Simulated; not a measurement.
# CaMg2PN (built on the sites of a database entry of CaMg2N2): cost and accuracy of phonon frequencies, part 3 of 3

Aim: how much do the phonons of CaMg2PN (built on the sites of a database entry of CaMg2N2) hang on the functional and the potentials, and what does each cost?

DFT PBEsol, scalar-relativistic, plane waves, PAW (the session's first sound run).

So far, highest optical mode at the zone centre (no LO-TO term) (cm⁻¹): step 5 (phonons at this level, cutoff 420 eV, task phonons by …, PBEsol, PAW) 420; step 7 (LDA, PAW, cell volume -3.6 %) 435; step 9 (PBE, PAW, cell volume +3.1 %) 413; step 11 (r2SCAN, PAW, cell volume +1.3 %, cutoff 500 eV) 438.

The structure was built from a prototype and need not be the compound's stable phase.

## 12. Relaxation at the next level, cutoff 500 eV, level r2SCAN+rVV10, PAW (continued)

Step by step:

```
step  energy less that of the first step (eV)  largest force component (eV/Å)  pressure (GPa)  volume (Å³)
   1                                   0.0000                          0.1934            0.28        84.95
   2                                   0.0010                          0.1329           -0.54        86.10
   3                                  -0.0030                          0.0395            0.04        85.40
   4                                  -0.0031                          0.0199           -0.03        85.43
   5                                  -0.0032                          0.0022           -0.01        85.41
   6                                  -0.0032                          0.0016            0.00        85.41
   7                                  -0.0032                          0.0001            0.00        85.41
  8*                                  -0.0033                          0.0001            0.00        85.41
```

Relaxation steps marked * repeat the geometry before them on a plane-wave basis chosen anew for their cell, so energy and pressure can jump there. Relaxation step 2 was tried and not accepted.

Forces are held to the 6 operations that the run works with; a distortion that breaks them can't arise in this run.

```
conventional cell, symmetrised  before  after  change
                         a (Å)   3.894  3.900  +0.1 %
                         b (Å)   3.894  3.900  +0.1 %
                         c (Å)   6.469  6.486  +0.3 %
              volume (Å³/atom)   16.99  17.08  +0.5 %
```

The atoms that moved most (Å, as changes of fractional coordinates times the final cell):

```
atom     dx     dy      dz  length
  P4  0.000  0.000  -0.021   0.021
 Mg2  0.000  0.000   0.011   0.011
  N5  0.000  0.000   0.009   0.009
```

Final coordinates:

```cif
data_structure
_symmetry_space_group_name_H-M 'P 1'
_symmetry_Int_Tables_number 1
_cell_length_a 3.8995
_cell_length_b 3.8995
_cell_length_c 6.4855
_cell_angle_alpha 90.000
_cell_angle_beta 90.000
_cell_angle_gamma 120.000
_cell_volume 85.41
loop_
_atom_site_label
_atom_site_type_symbol
_atom_site_fract_x
_atom_site_fract_y
_atom_site_fract_z
_atom_site_occupancy
Ca1 Ca 0.00000 0.00000 0.52178 1
Mg2 Mg 0.33333 0.66667 0.84197 1
Mg3 Mg 0.66667 0.33333 0.10612 1
P4 P 0.33333 0.66667 0.25530 1
N5 N 0.66667 0.33333 0.77484 1
```

The volume is 17.08 Å³/atom, +0.5 % against the base level.

## 13. Phonons at this level, cutoff 500 eV, task phonons by finite displacements

Phonons at this level's own cell. They come from finite displacements.

File input.yaml:

```yaml
crystal:
  lattice:
    - [3.8995484911, 0.0, 0.0]
    - [-1.9497742455, 3.3771080566, 0.0]
    - [0.0, 0.0, 6.4855178517]
  atoms:
    - { symbol: Ca, position: [0.0, 0.0, 0.5217768008] }
    - { symbol: Mg, position: [0.3333333333, 0.6666666667, 0.8419657898] }
    - { symbol: Mg, position: [0.6666666667, 0.3333333333, 0.1061210117] }
    - { symbol: P, position: [0.3333333333, 0.6666666667, 0.2552986178] }
    - { symbol: "N", position: [0.6666666667, 0.3333333333, 0.7748377796] }
kpoints:
  mp_grid: { grid: [9, 9, 4] }
hamiltonian:
  xc: r2scan
  dispersion: rvv10
scf:
  occupations: { method: fixed }
output:
  eigenvalues: true
phonons:
  method: fd
  supercell: [1, 1, 1]
```

The run is started by

```sh
> dft run input.yaml --threads 8 --pin off --max-ram 14336MiB --backend cpu --events-out ev --progress --plain --runs-dir out
```

Wall time 2.2 min (8 threads of Arm Neoverse V2, shared host); peak memory 2.2 GiB; 17 min of CPU time.

The highest optical mode at the zone centre (no LO-TO term) is 439.4 cm⁻¹, +19.3 cm⁻¹ against the base run, at a volume +0.5 % from the base. Acoustic zeros apart, the lowest mode solved is real, 176 cm⁻¹.

## 14. The series together

Times are for 8 threads of Arm Neoverse V2, shared host. The series side by side:

```
no.              level  highest optical mode at the zone centre (no LO-TO term) (cm⁻¹)  volume per atom (Å³)  lowest optical zone-centre mode (cm⁻¹)     time  memory (GiB)
  1        PBEsol, PAW                                                           420.1                 16.99                                   169.3     53 s           1.6
  2           LDA, PAW                                                           435.0                 16.37                                   176.8     71 s           2.4
  3           PBE, PAW                                                           413.0                 17.52                                   159.9     54 s           1.7
  4        r2SCAN, PAW                                                           438.1                 17.22                                   171.3  3.4 min           5.7
  5  r2SCAN+rVV10, PAW                                                           439.4                 17.08                                   176.0  2.2 min           2.2
```

## 15. The ladder

All rungs together, with their cost.

Cost is the CPU time of the rung's last relaxation and its phonon run, which differ in method or in what they compute, so the costs are not like for like. Ladder, by row:

```
            level  volume (Å³/atom)  gap on mesh (eV)  highest optical mode at Γ (cm⁻¹)  lowest solved mode, acoustic zeros apart (cm⁻¹)  highest frequency (cm⁻¹)  zero-point energy (eV/cell)  mean ε∞  core-minutes
      PBEsol, PAW             16.99              0.78                             420.1                                            169.3                         –                            –    7.797             7
         LDA, PAW             16.37              0.88                               435                                            176.8                         –                            –    7.734          10.1
         PBE, PAW             17.52              0.77                               413                                            159.9                         –                            –     7.69             8
      r2SCAN, PAW             17.22             1.304                             438.1                                            171.3                         –                            –    6.637          28.5
r2SCAN+rVV10, PAW             17.08              1.29                             439.4                                              176                         –                            –        –          20.3
```

## 16. Outcome

```yaml
highest_optical_mode_at_the_zone_centre_no_lo_to_term_pbesol_paw: 420 cm⁻¹
highest_optical_mode_at_the_zone_centre_no_lo_to_term_lda_paw: 435 cm⁻¹
highest_optical_mode_at_the_zone_centre_no_lo_to_term_pbe_paw: 413 cm⁻¹
highest_optical_mode_at_the_zone_centre_no_lo_to_term_r2scan_paw: 438 cm⁻¹
highest_optical_mode_at_the_zone_centre_no_lo_to_term_r2scan_rvv10_paw: 439 cm⁻¹
```

What this shows: Across the rungs the highest optical mode at the zone centre (no LO-TO term) spans 413 cm⁻¹ (PBE, PAW) to 439 cm⁻¹ (r2SCAN+rVV10, PAW), a spread of 6.3 % of the base value, while the cell spans 16.37 (LDA, PAW) to 17.52 Å³/atom (PBE, PAW). The phonon runs cost from 6.4 min (PBEsol, PAW) to 26 min (r2SCAN, PAW) of CPU time. The rungs differ in method, mesh or in what they compute (field response, Raman tensors), so these times are not like for like. The lowest optical mode at Γ spans 160 cm⁻¹ (PBE, PAW) to 177 cm⁻¹ (LDA, PAW). With the field response the log warns that the k mesh is coarse for the force constants too, so the frequencies may not be converged. The starting cell was built on a prototype and not taken from a measurement, so the phase need not exist. These are harmonic frequencies at zero temperature: anharmonic shifts, linewidths and thermal expansion are left out.

[Logs are printed without paths, hosts, clocks, repeated set-up lines and the standing remarks that a program may print on its own settings, such as how far it seeks lower states.]

[Hosts, paths, dates, database ids (printed as entryN), source tags and the programs' standing remarks are cut or masked in the printed files.]
